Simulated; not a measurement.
**Stack of 1T-PtSe2 under alpha-Ga2Se3 ferroelectric layer, upper layer turned by 180° in a perpendicular field**

Wanted: the out-of-plane response of the stack of 1T-PtSe2 under alpha-Ga2Se3 ferroelectric layer, upper layer turned by 180°. A positive field points along +c.

Main program and level: unnamed code; plane-wave DFT, PBE-D3(BJ), built-in PAW.

Most raw output is cut from this account.

## (1) The starting structure

The cell holds 8 atoms: 5 Se, 1 Pt and 2 Ga. Its edges and angles: a = 3.795 Å, b = 3.795 Å, c = 54.838 Å, α = 90.0°, β = 90.0°, γ = 120.0°. Regions: layer 1: 1T-PtSe2, 3 atoms (2 Se and 1 Pt); layer 2: alpha-Ga2Se3 ferroelectric layer, 5 atoms (3 Se and 2 Ga). Vacuum lies along c.

## (2) Relaxing the slab

The starting cell is a guess, so the in-plane lattice and the atoms are relaxed first, with the slab cut off from its images along the normal.

Contents of input.yaml:

```yaml
crystal:
  lattice:
    - [3.795, 0.0, 0.0]
    - [-1.8975, 3.2865664074, 0.0]
    - [0.0, 0.0, 54.8378662422]
  atoms:
    - { symbol: Se, position: [0.6666666667, 0.3333333333, 0.3911530749] }
    - { symbol: Pt, position: [0.0, 0.0, 0.4118296434] }
    - { symbol: Se, position: [0.3333333333, 0.6666666667, 0.4325062119] }
    - { symbol: Se, position: [0.3333333333, 0.6666666667, 0.4890364931] }
    - { symbol: Ga, position: [0.0, 0.0, 0.5116397802] }
    - { symbol: Se, position: [0.0, 0.0, 0.5557698707] }
    - { symbol: Ga, position: [0.6666666667, 0.3333333333, 0.5860524569] }
    - { symbol: Se, position: [0.3333333333, 0.6666666667, 0.6088469251] }
  periodic: [true, true, false]
kpoints:
  mp_grid: { grid: [12, 12, 1] }
hamiltonian:
  xc: pbe
  dispersion: d3bj
scf:
  occupations: { method: fermi_dirac, width: 0.05 }
  convergence: { dr2_threshold: 1.0e-09 }
relax:
  f_tol: 0.004
  max_steps: 90
  cell: {}
output:
  write_potential: true
  write_density: true
  volumetric_format: npy
```

Launch:

```console
$ dft run input.yaml --threads 4 --pin off --max-ram 6144MiB --backend cpu --events-out ev --progress --plain --runs-dir out
```

The job ended after 11 min (4 threads of Intel Xeon at 2.50GHz (Skylake/Cascade Lake), shared host; peak memory 1.9 GiB; 35 min of CPU time).

Relaxation path:

```
step  energy less that of the first step (eV)  largest force component (eV/Å)  volume (Å³)
   1                                   0.0000                          1.7113       683.97
   2                                  -0.3041                          0.3837       683.74
   3                                  -0.3903                          0.1829       680.97
   4                                  -0.4102                          0.1025       676.62
   5                                  -0.4171                          0.0569       670.74
   6                                  -0.4153                          0.1517       669.54
   7                                  -0.4176                          0.0156       669.69
   8                                  -0.4177                          0.0007       669.47
  9*                                  -0.4169                          0.0007       669.47
```

Relaxation steps marked * repeat the geometry before them on a plane-wave basis chosen anew for their cell, so energy and pressure can jump there. Relaxation step 6 was tried and not accepted.

Forces are held to the 6 operations that the run works with; a distortion that breaks them can't arise in this run.

```
cell as run  before  after  change
      a (Å)   3.795  3.755  -1.1 %
      b (Å)   3.795  3.755  -1.1 %
```

The atoms that moved most (Å, along periodic axes as changes of fractional coordinates times the final cell, across vacuum about the mean position):

```csv
atom,dx,dy,dz,length
Se1,0.000,0.000,-0.530,0.530
Pt2,0.000,0.000,-0.366,0.366
Se4,0.000,0.000,0.344,0.344
Ga5,0.000,0.000,0.276,0.276
Se3,0.000,0.000,-0.205,0.205
Se6,0.000,0.000,0.196,0.196
Se8,0.000,0.000,0.150,0.150
Ga7,0.000,0.000,0.134,0.134
```

The relaxed structure:

```cif
data_structure
_symmetry_space_group_name_H-M 'P 1'
_symmetry_Int_Tables_number 1
_cell_length_a 3.7546
_cell_length_b 3.7546
_cell_length_c 54.8379
_cell_angle_alpha 90.000
_cell_angle_beta 90.000
_cell_angle_gamma 120.000
_cell_volume 669.47
loop_
_atom_site_label
_atom_site_type_symbol
_atom_site_fract_x
_atom_site_fract_y
_atom_site_fract_z
_atom_site_occupancy
Se1 Se 0.66667 0.33333 0.38149 1
Pt2 Pt 0.00000 0.00000 0.40516 1
Se3 Se 0.33333 0.66667 0.42877 1
Se4 Se 0.33333 0.66667 0.49530 1
Ga5 Ga 0.00000 0.00000 0.51667 1
Se6 Se 0.00000 0.00000 0.55935 1
Ga7 Ga 0.66667 0.33333 0.58850 1
Se8 Se 0.33333 0.66667 0.61159 1
```

This step gave:

| Item | Value |
| --- | --- |
| energy at zero smearing | -47440.5064 eV |

The lattice constant a goes from 3.795 to 3.755 Å.

## (3) Atoms held, field 0, start network

A sawtooth potential applies the field, turning back in the middle of the vacuum. With the dipole correction the typed value is the field outside the slab. The induced dipole is small, so the SCF threshold is tight.

The cell differs from the one that the last finished run ended in (c 54.838 → 30.618 Å).

Contents of input.yaml:

```yaml
crystal:
  lattice:
    - [3.7545766758, 0.0, 0.0]
    - [-1.8772883379, 3.2515587817, 0.0]
    - [0.0, 0.0, 30.6182451628]
  atoms:
    - { symbol: Se, position: [0.6666666667, 0.3333333333, 0.2939423847] }
    - { symbol: Pt, position: [0.0, 0.0, 0.3363362601] }
    - { symbol: Se, position: [0.3333333333, 0.6666666667, 0.378615267] }
    - { symbol: Se, position: [0.3333333333, 0.6666666667, 0.4977860071] }
    - { symbol: Ga, position: [0.0, 0.0, 0.5360590698] }
    - { symbol: Se, position: [0.0, 0.0, 0.6124946408] }
    - { symbol: Ga, position: [0.6666666667, 0.3333333333, 0.6646959574] }
    - { symbol: Se, position: [0.3333333333, 0.6666666667, 0.7060576153] }
kpoints:
  mp_grid: { grid: [12, 12, 1] }
  band_path:
    path: [[0, 0, 0], [0.5, 0, 0], [0.33333333, 0.33333333, 0], [0, 0, 0]]
    npoints: 16
hamiltonian:
  xc: pbe
  dispersion: d3bj
scf:
  occupations: { method: fermi_dirac, width: 0.02585 }
  convergence: { dr2_threshold: 1.0e-10 }
efield:
  axis: 3
  dipole_correction: true
  ramp_position: 0.97
  ramp_width: 0.06
  amplitude: 0
output:
  dos: { projected: true, e_range: [-6, 5] }
  write_potential: true
  write_density: true
  volumetric_format: npy
  elf: true
```

Elapsed: 68 s, on 4 threads; peak memory 1.5 GiB.

This step gave:

```
dipole along the normal            : -0.07021 e·Å
gap along the path                 : 0.5494 eV
smallest direct gap along the path : 0.5966 eV
step between the vacuum levels     : 1.041 eV
ionisation energy, upper face      : 5.922 eV
electron affinity, upper face      : 5.373 eV
ionisation energy, lower face      : 4.882 eV
gap, the smaller of path and mesh  : 0.5494 eV
```

Running mean over a fixed 2.7 Å (it still follows the layers) of the planar mean; the ramp of the sawtooth is left out. The electron's electrostatic potential energy less the Fermi level by z:

| z (Å) | electron's electrostatic potential energy less the Fermi level (eV) |
| --- | --- |
| 4 | 4.60 |
| 5 | 4.60 |
| 6 | 4.55 |
| 7 | 3.79 |
| 8 | 0.810 |
| 9 | -4.60 |
| 10 | -8.35 |
| 11 | -7.65 |
| 12 | -2.15 |
| 13 | 1.67 |
| 14 | 1.20 |
| 15 | -2.57 |
| 16 | -4.39 |
| 17 | -2.61 |
| 18 | -1.16 |
| 19 | -2.12 |
| 20 | -3.73 |
| 21 | -3.54 |
| 22 | -0.592 |
| 23 | 3.14 |
| 24 | 5.38 |
| 25 | 5.63 |
| 26 | 5.64 |
| 27 | 5.64 |

The density of states has structure finer than the step of the table below, so its rows give means over 0.25 eV, whole bins alone (the curve runs from -6 to 2.24 eV). Peaks (eV: height): -5.890: 15.8, -4.810: 10.1, -4.570: 14.2, -3.350: 17.0, -1.510: 10.5, 1.220: 11.9, 1.550: 9.93.

Density of states against energy, zero at the Fermi level of the run, which the smearing sets inside the gap; means over each step:

```
energy (eV)  density of states (states/eV a cell)
      -5.75                                  5.94
      -5.50                                  3.62
      -5.25                                  2.08
      -5.00                                  2.02
      -4.75                                  7.53
      -4.50                                  8.99
      -4.25                                  5.78
      -4.00                                  5.28
      -3.75                                  3.35
      -3.50                                  4.64
      -3.25                                  10.2
      -3.00                                  6.22
      -2.75                                  5.22
      -2.50                                  5.91
      -2.25                                  6.59
      -2.00                                  5.73
      -1.75                                  5.55
      -1.50                                  6.90
      -1.25                                  5.40
      -1.00                                  4.64
      -0.75                                  3.18
      -0.50                                  2.00
      -0.25                                 0.447
       0.00                                     0
       0.25                                 0.224
       0.50                                  3.73
       0.75                                  2.93
       1.00                                  4.06
       1.25                                  5.49
       1.50                                  4.59
       1.75                                  5.01
       2.00                                  2.80
```

Projected DOS per atom over height of the atomic layer and energy from the Fermi level. Layers: Se Pt Se Se Ga Se Ga Se from below.

Values in states/eV, 22 rows by 8 columns, each cell a mean:
```
0.01 0.01 0.01 0.46 0.64 0.36 0.28 0.23
0.26 0.21 0.26 0.78 1.06 0.49 0.84 0.69
1.04 0.85 1.04 0.30 0.41 0.19 0.36 0.27
1.10 0.97 1.06 0.13 0.19 0.07 0.21 0.15
1.11 1.05 1.11 0.02 0.04 0.01 0.02 0.01
0.07 0.07 0.07 0.00 0.00 0.00 0.00 0.00
0.00 0.00 0.00 0.01 0.00 0.12 0.00 0.09
0.01 0.00 0.01 0.07 0.03 1.33 0.07 0.93
0.29 0.08 0.37 0.18 0.06 1.52 0.12 1.59
1.39 0.55 1.30 0.21 0.11 0.81 0.20 1.59
1.01 0.83 0.98 0.28 0.13 0.77 0.25 1.55
0.95 0.88 0.93 0.79 0.17 0.80 0.31 0.93
0.95 0.96 0.86 0.98 0.21 0.91 0.44 0.88
0.51 0.71 0.47 1.49 0.31 0.85 0.44 0.69
0.76 3.39 0.78 1.80 0.46 0.50 0.34 0.54
0.13 1.95 0.15 0.90 0.32 0.34 0.23 0.35
0.17 1.19 0.18 1.00 0.47 0.73 0.39 0.51
0.44 2.09 0.42 1.10 0.63 0.81 0.39 0.39
1.26 2.77 1.18 0.79 0.45 0.87 0.52 0.49
0.31 0.83 0.37 0.22 0.10 0.07 0.11 0.10
0.65 1.17 0.70 0.14 0.07 0.09 0.16 0.13
1.36 3.49 1.41 0.08 0.05 0.09 0.17 0.12
```
Columns: height of the atomic layer (Å) from 9 to 21.6 (not evenly spaced); rows upwards: energy from the Fermi level (eV) from -5.96 to 2.23.

The electronic bands at the labelled points (eV, zero at the Fermi level of the run, which the smearing sets inside the gap):

| point | band 59 | band 60 | band 61 | band 62 | band 63 | band 64 | band 65 | band 66 |
| --- | --- | --- | --- | --- | --- | --- | --- | --- |
| Γ | -0.61 | -0.61 | -0.47 | -0.47 | 0.88 | 1.82 | 1.82 | 1.87 |
| halfway | -1.53 | -1.49 | -1.20 | -0.37 | 0.28 | 1.42 | 1.55 | 2.24 |
| M | -2.43 | -2.32 | -1.47 | -0.62 | 0.81 | 1.22 | 1.27 | 1.58 |
| halfway | -2.25 | -2.07 | -1.85 | -0.96 | 0.83 | 1.07 | 1.53 | 1.84 |
| K | -2.44 | -2.09 | -2.02 | -0.93 | 0.65 | 0.70 | 1.57 | 2.09 |
| halfway | -1.67 | -1.33 | -1.05 | -1.03 | 0.66 | 0.70 | 1.96 | 2.68 |
| Γ | -0.61 | -0.61 | -0.47 | -0.47 | 0.88 | 1.82 | 1.82 | 1.87 |

Electrostatic potential energy in the ca plane at fractional y = 1.000, with atoms of Pt and Ga and Se within 0.2 Å of it. With pseudopotentials it is smooth inside the atoms' cores, unlike the true potential.

Ten even steps from '0' (-37 eV) to '9' (7 eV), each cell a mean:
```
99999999999999999999970000279999999998733335
99999999999999999999984101589999999999854347
99999999999999999999988667889999999998887778
99999999999999999998888888888899999988888899
99999999999999999998788999877899999987788999
99999999999999999998888998888899999988888999
99999999999999999999888888888999999998888889
99999999999999999999986324789999999999875568
99999999999999999999972000389999999998743336
99999999999999999999960000179999999998633334
```
Columns run along c (16.0 Å, from fractional 0.05 to 0.58 of the cell; values clipped at the 3rd and 97th percentile), rows up along a (3.8 Å). Atoms in or near the plane, at fractional coordinates: Pt at (0.34, 0.00), Ga at (0.54, 0.00).

ELF in the ca plane at fractional y = 1.000, with atoms of Pt and Ga and Se within 0.2 Å of it. It is the smooth field of the valence electrons, not physical close to the nuclei.

Ten even steps from '0' (0.00) to '9' (0.71), each cell a mean:
```
00000000000000000001347999742100000012320014
00000000000000000012344786433210000123432234
00000000000000001245654444455531001467764333
00000000000000013678875334688873003799986421
00000000000000125899886323689984005999987410
00000000000000124789886324688984004899987421
00000000000000012467765334577652002678875432
00000000000000000123444565444320001245543334
00000000000000000001346898542100000012331124
00000000000000000001358999843100000002320214
```
Columns run along c (16.0 Å, from fractional 0.05 to 0.58 of the cell), rows up along a (3.8 Å). Atoms in or near the plane, at fractional coordinates: Pt at (0.34, 0.00), Ga at (0.54, 0.00).

Valence density in the ca plane at fractional y = 1.000, with atoms of Pt and Ga and Se within 0.2 Å of it. It is the smooth field of the valence electrons, not physical close to the nuclei.

Ten steps, logarithmic in the rise over the least value, from '0' (0 e/Å³) to '9' (35 e/Å³), each cell a mean:
```
00000000000000000000025676410000000000137852
00000000000000000000013454210000000000113321
00000000000000000000111222110000000000111110
00000000000000000000111111111000000001111000
00000000000000000001111001111100000011110000
00000000000000000001111101111000000011110000
00000000000000000000111111111000000001111000
00000000000000000000012343210000000000112211
00000000000000000000014665310000000000125641
00000000000000000000025776410000000000148972
```
Columns run along c (16.0 Å, from fractional 0.05 to 0.58 of the cell), rows up along a (3.8 Å). Atoms in or near the plane, at fractional coordinates: Pt at (0.34, 0.00), Ga at (0.54, 0.00).

The gap is 0.55 eV, with the valence edge 5.92 eV and the conduction edge 5.37 eV under the upper vacuum level. Spin-orbit coupling, left out in this run, matters for the bands of elements this heavy.

## (4) Atoms held, field 0.1 V/Å

Edit input.yaml of step 3 so:

```diff
@@ -28,7 +28,6 @@
   dipole_correction: true
-  ramp_position: 0.97
-  ramp_width: 0.06
-  amplitude: 0
+  ramp_position: 0.9641
+  ramp_width: 0.0719
+  amplitude: 0.1
 output:
-  dos: { projected: true, e_range: [-6, 5] }
   write_potential: true
@@ -36,2 +35 @@
   volumetric_format: npy
-  elf: true
```

It took 89 s on 4 threads; peak memory 1.3 GiB; 4.8 min of CPU time.

The dipole is 0.0204 e·Å, 0.0906 e·Å from its value without field, and the gap 0.411 eV.

## (5) Single point, field -0.1 V/Å

Edit input.yaml of step 4 so:

```diff
@@ -30,3 +30,3 @@
   ramp_width: 0.0719
-  amplitude: 0.1
+  amplitude: -0.1
 output:
```

The job ended after 81 s (4 threads; peak memory 1.3 GiB; 4.7 min of CPU time).

The dipole is -0.161 e·Å, -0.0904 e·Å from its value without field, and the gap 0.691 eV.

## (6) Response, atoms held

This step: plane-wave DFT, PBE-D3(BJ), built-in PAW; response to a field along the normal, atoms held.

The dipoles give the slope, and the difference of two potentials shows where the field is screened.

This step gave:

- equivalent conductor thickness p/(ε₀AE): 13.42 Å
- distance between the outer atoms: 12.62 Å

Table of dipole of the cell by applied field:

```
applied field (V/Å)  dipole of the cell (e·Å)
            -0.1000                    -0.161
             0.0000                   -0.0702
             0.1000                    0.0204
```

Local field over the applied field, running mean. From the potentials at -0.1 and 0.1 V/Å; running mean over 2.8 Å. Table of local field over applied field by z:

| z (Å) | local field over applied field |
| --- | --- |
| 5 | 0.993 |
| 6 | 0.951 |
| 7 | 0.771 |
| 8 | 0.461 |
| 9 | 0.163 |
| 10 | 0.0262 |
| 11 | 0.0445 |
| 12 | 0.203 |
| 13 | 0.355 |
| 14 | 0.335 |
| 15 | 0.167 |
| 16 | 0.0826 |
| 17 | 0.0789 |
| 18 | 0.0630 |
| 19 | 0.0503 |
| 20 | 0.0439 |
| 21 | 0.0911 |
| 22 | 0.266 |
| 23 | 0.588 |
| 24 | 0.872 |
| 25 | 0.980 |
| 26 | 0.998 |

Electrons, planar mean, per unit field. Induced electron density against z:

z (Å), induced electron density (e/Å³ per V/Å) and a bar from the least value:
```
      4.5    0.00001 ###############
      5.0    0.00003 ###############
      5.5    0.00008 ################
      6.0    0.00020 ################
      6.5    0.00052 ##################
      7.0    0.00123 #####################
      7.5    0.00249 ##########################
      8.0    0.00329 ##############################
      8.5    0.00179 #######################
      9.0    0.00102 ####################
      9.5    0.00044 #################
     10.0   -0.00001 ###############
     10.5   -0.00009 ###############
     11.0   -0.00019 ##############
     11.5   -0.00059 #############
     12.0   -0.00128 ##########
     12.5   -0.00249 ####
     13.0   -0.00152 ########
     13.5    0.00036 #################
     14.0    0.00216 #########################
     14.5    0.00224 #########################
     15.0    0.00091 ###################
     15.5    0.00043 #################
     16.0   -0.00049 #############
     16.5   -0.00136 #########
     17.0    0.00026 ################
     17.5    0.00091 ###################
     18.0    0.00012 ################
     18.5    0.00069 ##################
     19.0    0.00000 ###############
     19.5   -0.00153 ########
     20.0    0.00015 ################
     20.5    0.00105 ####################
     21.0   -0.00007 ###############
     21.5   -0.00069 ############
     22.0   -0.00145 #########
     22.5   -0.00342 
     23.0   -0.00290 ##
     23.5   -0.00144 #########
     24.0   -0.00058 #############
     24.5   -0.00021 ##############
     25.0   -0.00007 ###############
     25.5   -0.00002 ###############
     26.0   -0.00001 ###############
```

The smaller of the gaps on the path and on the k-mesh, counted as 0 under 0.03 eV. Gap against applied field:

```csv
applied field (V/Å),gap (eV)
-0.1000,0.691
0.0000,0.549
0.1000,0.411
```

By hand: between -0.1 and 0.1 V/Å the dipole changes by 0.1811 e·Å, a slope of 0.9053 e·Å²/V. A perfect conductor of thickness t has p = ε₀AEt, so t = 180.95 × 0.9053 / 12.208 = 13.42 Å (e/ε₀ = 180.95 V·Å, A in Å²).

The induced dipole is that of a conductor 13.42 Å thick.

## (7) Outcome

```
gap without field                          : 0.549 eV
ionisation energy, upper face              : 5.92 eV
electron affinity, upper face              : 5.37 eV
step between the vacuum levels             : 1.04 eV
equivalent conductor thickness, atoms held : 13.4 Å
```

In words: The induced dipole equals that of a perfect conductor 13.42 Å thick, while the outer atoms lie 12.62 Å apart; an out-of-plane ε follows only once a thickness t is chosen, by 1 − 1/ε = 13.42 Å / t. The two faces differ: the vacuum level above lies 1.04 eV higher than the one below. The gap goes from 0.55 eV to 0.69 eV at -0.1 V/Å. With the field reversed the gap is 0.41 eV at 0.1 V/Å. Semilocal functionals give gaps that are too small, and excitons are not included. Spin-orbit coupling is left out, which matters for the bands of elements this heavy.

[Logs are printed without paths, hosts, clocks, repeated set-up lines and the standing remarks that a program may print on its own settings, such as how far it seeks lower states.]

[Hosts, paths, dates, database ids (printed as entryN), source tags and the programs' standing remarks are cut or masked in the printed files.]

[Maps of the electrostatic potential energy from the program leave out the sawtooth potential of an applied field or a dipole correction, so their vacuum need not be flat; planar profiles and work functions include it.]

[The density of states shown here was stored with 400 of the rows of the run's finer table, so its peaks can read low, often by over a quarter, or be missed, and its means over a window can be off by a tenth or more.]
